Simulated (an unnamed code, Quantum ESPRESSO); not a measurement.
# BeH2 (invented, CdI2 type): band edges in two programs

How far can the band-edge numbers of BeH2 (invented, CdI2 type) be trusted? Compute them twice, with different programs.

Calculated with Quantum ESPRESSO 7.5 and the unnamed code; DFT PBEsol, scalar-relativistic, plane waves, PseudoDojo norm-conserving pseudopotentials.

### Step 1. The starting structure

The structure is trigonal, space group P-3m1 (No. 164). Conventional cell: a = 2.312 Å, b = 2.312 Å, c = 4.103 Å, α = 90.00°, β = 90.00°, γ = 120.00°. Nearest to Be lie 6 H at 1.60 Å. Nearest to H lie 3 Be at 1.60 Å. Farther neighbours are not listed.

As a file:

```cif
data_structure
_symmetry_space_group_name_H-M 'P-3m1'
_symmetry_Int_Tables_number 164
_cell_length_a 2.3118
_cell_length_b 2.3118
_cell_length_c 4.1029
_cell_angle_alpha 90.000
_cell_angle_beta 90.000
_cell_angle_gamma 120.000
_cell_volume 18.99
loop_
_atom_site_label
_atom_site_type_symbol
_atom_site_symmetry_multiplicity
_atom_site_Wyckoff_symbol
_atom_site_fract_x
_atom_site_fract_y
_atom_site_fract_z
_atom_site_occupancy
Be1 Be 1 a 0.00000 0.00000 0.00000 1
H1 H 2 d 0.33333 0.66667 0.21505 1
```

### Step 2. Ground state, Quantum ESPRESSO

The self-consistent density of the unstrained cell, on which its band runs build.

scf.in reads:

```
 &control
    calculation='scf',
    prefix='x',
    outdir='./tmp',
    pseudo_dir='./pseudo',
    tprnfor=.true.,
    tstress=.true.,
 /
 &system
    ibrav=0,
    nat=3,
    ntyp=2,
    ecutwfc=88.0,
    occupations='fixed',
    nbnd=5,
 /
 &electrons
    conv_thr=1.0d-12,
    mixing_beta=0.7,
    electron_maxstep=100,
 /
ATOMIC_SPECIES
 Be      9.0122  Be.upf
 H       1.0080  H.upf
CELL_PARAMETERS angstrom
     2.311763085    0.000000000    0.000000000
    -1.155881542    2.002045559    0.000000000
     0.000000000    0.000000000    4.102859969
ATOMIC_POSITIONS crystal
 Be     0.000000000   0.000000000   0.000000000
 H      0.333333333   0.666666667   0.215049775
 H      0.666666667   0.333333333   0.784950225
K_POINTS automatic
 9 9 4 0 0 0
```

Launch:

```sh
OMP_NUM_THREADS=1 mpirun -n 4 pw.x -nk 4 -in scf.in > scf.out
```

Log:

```text
Program PWSCF v.7.5

     This program is part of the open-source Quantum ESPRESSO suite
     for quantum simulation of materials; please cite
         "P. Giannozzi et al., J. Phys.:Condens. Matter 21 395502 (2009);
         "P. Giannozzi et al., J. Phys.:Condens. Matter 29 465901 (2017);
         "P. Giannozzi et al., J. Chem. Phys. 152 154105 (2020);
     in publications or presentations arising from this work. More details at

     Message from routine setup:
     using ibrav=0 with symmetry is DISCOURAGED, use correct ibrav instead

     G-vector sticks info
     --------------------
     sticks:   dense  smooth     PW     G-vecs:    dense   smooth      PW
     Sum         463     463    151                14285    14285    2443

     Using Slab Decomposition

     bravais-lattice index     =            0
     lattice parameter (alat)  =       4.3686  a.u.
     unit-cell volume          =     128.1447 (a.u.)^3
     number of atoms/cell      =            3
     number of atomic types    =            2
     number of electrons       =         6.00
     number of Kohn-Sham states=            5
     kinetic-energy cutoff     =      88.0000  Ry
     charge density cutoff     =     352.0000  Ry
     scf convergence threshold =      1.0E-12
     mixing beta               =       0.7000
     number of iterations used =            8  plain     mixing
     Exchange-correlation= PBESOL
                           (   1   4  10   8   0   0   0)

     celldm(1)=   4.368599  celldm(2)=   0.000000  celldm(3)=   0.000000
     celldm(4)=   0.000000  celldm(5)=   0.000000  celldm(6)=   0.000000

     crystal axes: (cart. coord. in units of alat)
               a(1) = (   1.000000   0.000000   0.000000 )
               a(2) = (  -0.500000   0.866025   0.000000 )
               a(3) = (   0.000000   0.000000   1.774775 )

     reciprocal axes: (cart. coord. in units 2 pi/alat)
               b(1) = (  1.000000  0.577350 -0.000000 )
               b(2) = (  0.000000  1.154701  0.000000 )
               b(3) = (  0.000000 -0.000000  0.563452 )

     PseudoPot. # 1 for Be read from file:
     ./pseudo/Be.upf
     Pseudo is Norm-conserving, Zval =  4.0
     Using radial grid of 1358 points,  4 beta functions with:
                l(1) =   0
                l(2) =   0
                l(3) =   1
                l(4) =   1

     PseudoPot. # 2 for H  read from file:
     ./pseudo/H.upf
     Pseudo is Norm-conserving, Zval =  1.0
     Using radial grid of 1180 points,  3 beta functions with:
                l(1) =   0
                l(2) =   0
                l(3) =   1

     atomic species   valence    mass     pseudopotential
     Be                4.00     9.01220     Be( 1.00)
     H                 1.00     1.00800     H ( 1.00)

     12 Sym. Ops., with inversion, found

   Cartesian axes

     site n.     atom                  positions (alat units)
         1        Be     tau(   1) = (   0.0000000   0.0000000   0.0000000  )
         2        H      tau(   2) = (  -0.0000000   0.5773503   0.3816650  )
         3        H      tau(   3) = (   0.5000000   0.2886751   1.3931103  )

     number of k points=    43
                       cart. coord. in units 2pi/alat
        k(    1) = (   0.0000000   0.0000000   0.0000000), wk =   0.0061728
        k(    2) = (   0.0000000   0.0000000   0.1408629), wk =   0.0123457
        k(    3) = (   0.0000000   0.0000000  -0.2817258), wk =   0.0061728
        k(    4) = (   0.0000000   0.1283001   0.0000000), wk =   0.0370370
        k(    5) = (   0.0000000   0.1283001   0.1408629), wk =   0.0370370
        k(    6) = (   0.0000000   0.1283001  -0.2817258), wk =   0.0370370
        k(    7) = (   0.0000000   0.2566001   0.0000000), wk =   0.0370370
        k(    8) = (   0.0000000   0.2566001   0.1408629), wk =   0.0370370
        k(    9) = (   0.0000000   0.2566001  -0.2817258), wk =   0.0370370
        k(   10) = (   0.0000000   0.3849002   0.0000000), wk =   0.0370370
        k(   11) = (   0.0000000   0.3849002   0.1408629), wk =   0.0370370
        k(   12) = (   0.0000000   0.3849002  -0.2817258), wk =   0.0370370
        k(   13) = (   0.0000000   0.5132002   0.0000000), wk =   0.0370370
        k(   14) = (   0.0000000   0.5132002   0.1408629), wk =   0.0370370
        k(   15) = (   0.0000000   0.5132002  -0.2817258), wk =   0.0370370
        k(   16) = (   0.1111111   0.1924501   0.0000000), wk =   0.0370370
[...]
k(   36) = (   0.3333333   0.5773503  -0.2817258), wk =   0.0123457
        k(   37) = (   0.0000000   0.1283001  -0.1408629), wk =   0.0370370
        k(   38) = (   0.0000000   0.2566001  -0.1408629), wk =   0.0370370
        k(   39) = (   0.0000000   0.3849002  -0.1408629), wk =   0.0370370
        k(   40) = (   0.0000000   0.5132002  -0.1408629), wk =   0.0370370
        k(   41) = (  -0.1111111   0.3207501  -0.1408629), wk =   0.0740741
        k(   42) = (  -0.1111111   0.4490502  -0.1408629), wk =   0.0740741
        k(   43) = (  -0.2222222   0.5132002  -0.1408629), wk =   0.0740741

     Dense  grid:    14285 G-vectors     FFT dimensions: (  27,  27,  48)

     Initial potential from superposition of free atoms

     starting charge       5.9998, renormalised to       6.0000
     Starting wfcs are    4 randomized atomic wfcs +    1 random wfcs

     per-process dynamical memory:    13.9 Mb

     Self-consistent Calculation

     iteration #  1     ecut=    88.00 Ry     beta= 0.70
     Davidson diagonalization with overlap
     ethr =  1.00E-02,  avg # of iterations =  5.2

     total energy              =     -30.04947600 Ry
     estimated scf accuracy    <       0.09265311 Ry

     iteration #  2     ecut=    88.00 Ry     beta= 0.70
     Davidson diagonalization with overlap
     ethr =  1.54E-03,  avg # of iterations =  2.1

     total energy              =     -30.05946213 Ry
     estimated scf accuracy    <       0.00280961 Ry

     iteration #  3     ecut=    88.00 Ry     beta= 0.70
     Davidson diagonalization with overlap
     ethr =  4.68E-05,  avg # of iterations =  3.3

     total energy              =     -30.05997241 Ry
     estimated scf accuracy    <       0.00015036 Ry

     iteration #  4     ecut=    88.00 Ry     beta= 0.70
     Davidson diagonalization with overlap
     ethr =  2.51E-06,  avg # of iterations =  3.3

     total energy              =     -30.05999657 Ry
     estimated scf accuracy    <       0.00000353 Ry

     iteration #  5     ecut=    88.00 Ry     beta= 0.70
     Davidson diagonalization with overlap
     ethr =  5.89E-08,  avg # of iterations =  2.0

     total energy              =     -30.05999688 Ry
     estimated scf accuracy    <       0.00000015 Ry

     iteration #  6     ecut=    88.00 Ry     beta= 0.70
     Davidson diagonalization with overlap
     ethr =  2.43E-09,  avg # of iterations =  2.0

     total energy              =     -30.05999691 Ry
     estimated scf accuracy    <       0.00000001 Ry

     iteration #  7     ecut=    88.00 Ry     beta= 0.70
     Davidson diagonalization with overlap
     ethr =  1.97E-10,  avg # of iterations =  1.5

     total energy              =     -30.05999691 Ry
     estimated scf accuracy    <          1.2E-10 Ry

     iteration #  8     ecut=    88.00 Ry     beta= 0.70
     Davidson diagonalization with overlap
     ethr =  1.99E-12,  avg # of iterations =  2.6

     total energy              =     -30.05999691 Ry
     estimated scf accuracy    <          5.1E-11 Ry

     iteration #  9     ecut=    88.00 Ry     beta= 0.70
     Davidson diagonalization with overlap
     ethr =  8.45E-13,  avg # of iterations =  1.2

     total energy              =     -30.05999691 Ry
     estimated scf accuracy    <          1.2E-12 Ry

     iteration # 10     ecut=    88.00 Ry     beta= 0.70
     Davidson diagonalization with overlap
     ethr =  1.00E-13,  avg # of iterations =  1.2

     End of self-consistent calculation

          k = 0.0000 0.0000 0.0000 (  1811 PWs)   bands (ev):

   -96.3342  -8.4071  -2.7074   5.8778  19.5226

          k = 0.0000 0.0000 0.1409 (  1817 PWs)   bands (ev):

   -96.3342  -8.1357  -3.6419   7.9568  18.8733

          k = 0.0000 0.0000-0.2817 (  1800 PWs)   bands (ev):

   -96.3342  -7.7760  -4.5235  11.8605  13.7327

          k = 0.0000 0.1283 0.0000 (  1801 PWs)   bands (ev):

   -96.3328  -8.0604  -2.2991   6.2250  17.0593

          k = 0.0000 0.1283 0.1409 (  1800 PWs)   bands (ev):

   -96.3328  -7.7942  -3.2306   8.3116  16.9731

          k = 0.0000 0.1283-0.2817 (  1798 PWs)   bands (ev):

   -96.3329  -7.4466  -4.0982  12.2471  13.7972

          k = 0.0000 0.2566 0.0000 (  1789 PWs)   bands (ev):

   -96.3295  -7.0369  -1.1187   7.1795  12.2912

          k = 0.0000 0.2566 0.1409 (  1798 PWs)   bands (ev):

   -96.3295  -6.7845  -2.0420   9.3687  12.1589

          k = 0.0000 0.2566-0.2817 (  1790 PWs)   bands (ev):

   -96.3295  -6.4752  -2.8477  11.4853  13.7373

          k = 0.0000 0.3849 0.0000 (  1785 PWs)   bands (ev):

   -96.3256  -5.4224   0.5459   7.0717  10.1029

          k = 0.0000 0.3849 0.1409 (  1784 PWs)   bands (ev):

   -96.3256  -5.1932  -0.3095   7.8772  11.1380

          k = 0.0000 0.3849-0.2817 (  1780 PWs)   bands (ev):

   -96.3256  -4.9528  -0.9154   7.5220  11.9889

          k = 0.0000 0.5132 0.0000 (  1792 PWs)   bands (ev):

   -96.3231  -3.6522   1.1418   6.3826   9.2961

          k = 0.0000 0.5132 0.1409 (  1776 PWs)   bands (ev):

   -96.3231  -3.4800   0.8589   6.2997   8.1107

          k = 0.0000 0.5132-0.2817 (  1766 PWs)   bands (ev):

   -96.3231  -3.3356   0.8303   5.3856   7.8115

          k = 0.1111 0.1925 0.0000 (  1799 PWs)   bands (ev):

   -96.3305  -7.3738  -1.5027   6.8989  13.9388

          k = 0.1111 0.1925 0.1409 (  1802 PWs)   bands (ev):

[...]
k = 0.1111 0.1925-0.2817 (  1788 PWs)   bands (ev):

[...]
k = 0.1111 0.3208 0.0000 (  1792 PWs)   bands (ev):

[...]
k = 0.1111 0.3208 0.1409 (  1794 PWs)   bands (ev):

[...]
k = 0.1111 0.3208-0.2817 (  1788 PWs)   bands (ev):

[...]
k = 0.1111 0.4491 0.0000 (  1779 PWs)   bands (ev):

[...]
k = 0.1111 0.4491 0.1409 (  1778 PWs)   bands (ev):

[...]
k = 0.1111 0.4491-0.2817 (  1784 PWs)   bands (ev):

[...]
k = 0.1111 0.5774 0.0000 (  1774 PWs)   bands (ev):

[...]
k = 0.1111 0.5774 0.1409 (  1776 PWs)   bands (ev):

[...]
k = 0.1111 0.5774-0.2817 (  1778 PWs)   bands (ev):

[...]
k = 0.2222 0.3849 0.0000 (  1783 PWs)   bands (ev):

[...]
k = 0.2222 0.3849 0.1409 (  1780 PWs)   bands (ev):

[...]
k = 0.2222 0.3849-0.2817 (  1776 PWs)   bands (ev):

[...]
k = 0.2222 0.5132 0.0000 (  1776 PWs)   bands (ev):

[...]
k = 0.2222 0.5132 0.1409 (  1783 PWs)   bands (ev):

[...]
k = 0.2222 0.5132-0.2817 (  1780 PWs)   bands (ev):

[...]
k = 0.3333 0.5774 0.0000 (  1776 PWs)   bands (ev):

[...]
k = 0.3333 0.5774 0.1409 (  1782 PWs)   bands (ev):

[...]
k = 0.3333 0.5774-0.2817 (  1806 PWs)   bands (ev):

   -96.3213  -0.4174  -0.4174   8.7043   9.1270

          k = 0.0000 0.1283-0.1409 (  1800 PWs)   bands (ev):

   -96.3328  -7.7955  -3.2255   8.2770  17.1358

          k = 0.0000 0.2566-0.1409 (  1798 PWs)   bands (ev):

   -96.3295  -6.7951  -1.9950   8.8265  12.8508

          k = 0.0000 0.3849-0.1409 (  1784 PWs)   bands (ev):

   -96.3256  -5.2269  -0.1065   6.8258  12.3790

          k = 0.0000 0.5132-0.1409 (  1776 PWs)   bands (ev):

   -96.3231  -3.5254   1.1820   5.2844   8.7935

          k =-0.1111 0.3208-0.1409 (  1794 PWs)   bands (ev):

   -96.3269  -5.8160  -0.8492   8.4858  11.4830

          k =-0.1111 0.4491-0.1409 (  1778 PWs)   bands (ev):

   -96.3237  -4.0591   0.9442   5.7355  10.9587

          k =-0.2222 0.5132-0.1409 (  1783 PWs)   bands (ev):

   -96.3220  -2.3997   0.9523   6.4511   9.5902

     highest occupied, lowest unoccupied level (ev):     1.2608    5.2844

!    total energy              =     -30.05999691 Ry
     estimated scf accuracy    <          2.8E-14 Ry

     The total energy is the sum of the following terms:
     one-electron contribution =     -21.51861757 Ry
     hartree contribution      =       7.31056248 Ry
     xc contribution           =      -6.15452590 Ry
     ewald contribution        =      -9.69741591 Ry

     convergence has been achieved in  10 iterations

     Forces acting on atoms (cartesian axes, Ry/au):

     atom    1 type  1   force =     0.00000000    0.00000000    0.00000000
     atom    2 type  2   force =    -0.00000000   -0.00000000   -0.00000019
     atom    3 type  2   force =    -0.00000000   -0.00000000    0.00000019

     Total force =     0.000000     Total SCF correction =     0.000000
     SCF correction compared to forces is large: reduce conv_thr to get better values

     Computing stress (Cartesian axis) and pressure

          total   stress  (Ry/bohr**3)                   (kbar)     P=       -0.03
   0.00000001  -0.00000000   0.00000000            0.00       -0.00        0.00
  -0.00000000   0.00000001   0.00000000           -0.00        0.00        0.00
   0.00000000   0.00000000  -0.00000066            0.00        0.00       -0.10

     Writing all to output data dir ./tmp/x.save/ :
     XML data file, charge density, pseudopotentials, collected wavefunctions

   JOB DONE.
```

It took 2.2 s on 4 MPI ranks of Arm Neoverse V2, shared host; peak memory 0.08 GiB; 8.4 s of CPU time.

A gap read on the k-mesh alone can miss the band edges.

Numbers from this step:

```
free energy                  : -408.9871 eV
energy per atom              : -136.3290 eV
volume per atom              : 6.330 Å³
pressure                     : -0.003333 GPa
gap on the ground-state mesh : 4.024 eV
```

At this level the gap is 4.02 eV on the k-mesh of the self-consistent run, which can miss the band edges.

(Part 1 of 4 ends here.)

[Launcher and loader lines and one remark on files are left out of these logs.]

[Logs are printed without paths, hosts, clocks, repeated set-up lines and the standing remarks that a program may print on its own settings, such as how far it seeks lower states.]

[Hosts, paths, dates, database ids (printed as entryN), source tags and the programs' standing remarks are cut or masked in the printed files.]
